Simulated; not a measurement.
## Twisted 1T-TiS2 bilayer, 21.79° (42 atoms): a reference run and its variants

The cell holds 42 atoms: 14 Ti and 28 S. Cell: a = 9.022 Å, b = 9.022 Å, c = 20.860 Å, α = 90.0°, β = 90.0°, γ = 120.0°. It derives from TiS2 (1T-TiS2). 1T-TiS2 (a = 3.41 Å) under 1T-TiS2 (a = 3.41 Å), bilayer, commensurate cell of 7 unit cells a layer, twist 21.79 deg; facing planes 3.14 Å apart; 12 Å of vacuum; layers as built, displaced by a Gaussian of 0.01 Å. Regions: layer 1, 21 atoms (7 Ti and 14 S); layer 2, 21 atoms (7 Ti and 14 S). Vacuum lies along c.

Geometry: as built.

Reference run: Kohn-Sham DFT, PBE+D4, PAW (set soft_2), plane waves, cutoff 420 eV, k-mesh 3×3×1, gaussian smearing of 0.025 eV.

* r.m.s. force component: 0.1538 eV/Å
* gap (highest filled to lowest empty level): 0.1212 eV
* SCF cycles: 11
* time: 98 s on 4 threads of Arm Neoverse V2, shared host

Q: Estimate how much each variant changes the results, and its time and memory.
- functional r2SCAN+D4 (500 eV)
- support functions medium
- Γ point alone
- k-mesh 4×4×1
- support functions low
- isolated slab (cell lengthened by the program)

Differences are against the plane-wave reference (Kohn-Sham DFT, PBE+D4, PAW (set soft_2), plane waves), whose r.m.s. force component is 0.154 eV/Å. Energies are set beside the reference only for runs with its functional, potentials and electron count. Times are for 4 threads of Arm Neoverse V2, shared host. The reference's time includes the DOS and grids, which some other runs skip.

```csv
run,"Δ force, r.m.s. (meV/Å)",share of r.m.s. force (%),Δ energy (meV/atom),Δ gap (eV),cycles,time,host memory (GiB)
reference,-,-,-,-,11,98 s,5.6
functional r2SCAN+D4 (500 eV),59.4,38.6,-,0.215,14,3.3 min,6.5
support functions medium,0.453,0.295,-0.705,1.0e-4,16,1.9 min,3.1
Γ point alone,78.3,50.9,29.8,0.158,13,12 s,1.3
k-mesh 4×4×1,4.50,2.93,-0.794,-,8,2.5 min,5.9
support functions low,0.501,0.326,-0.703,3.0e-4,14,1.8 min,3.0
isolated slab (cell lengthened by the program),0.396,0.258,0.544,-0.0024,11,3.3 min,6.3
```

The change to functional r2SCAN+D4 (500 eV) moves the forces by 59 meV/Å r.m.s. (39 %). Among numerical settings the force difference runs from 0.45 meV/Å (support functions medium) to 78 meV/Å (Γ point alone). The tighter setting k-mesh 4×4×1 moves forces by 2.9 %, so the reference isn't converged in that respect. Differences between support functions and plane waves include what basis error the plane-wave run still has. The main run has no spin polarisation, so moments on Ti can't form in it, and no Hubbard term.

[Logs are printed without paths, hosts, clocks, repeated set-up lines and the standing remarks that a program may print on its own settings, such as how far it seeks lower states.]

[Hosts, paths, dates, database ids (printed as entryN), source tags and the programs' standing remarks are cut or masked in the printed files.]
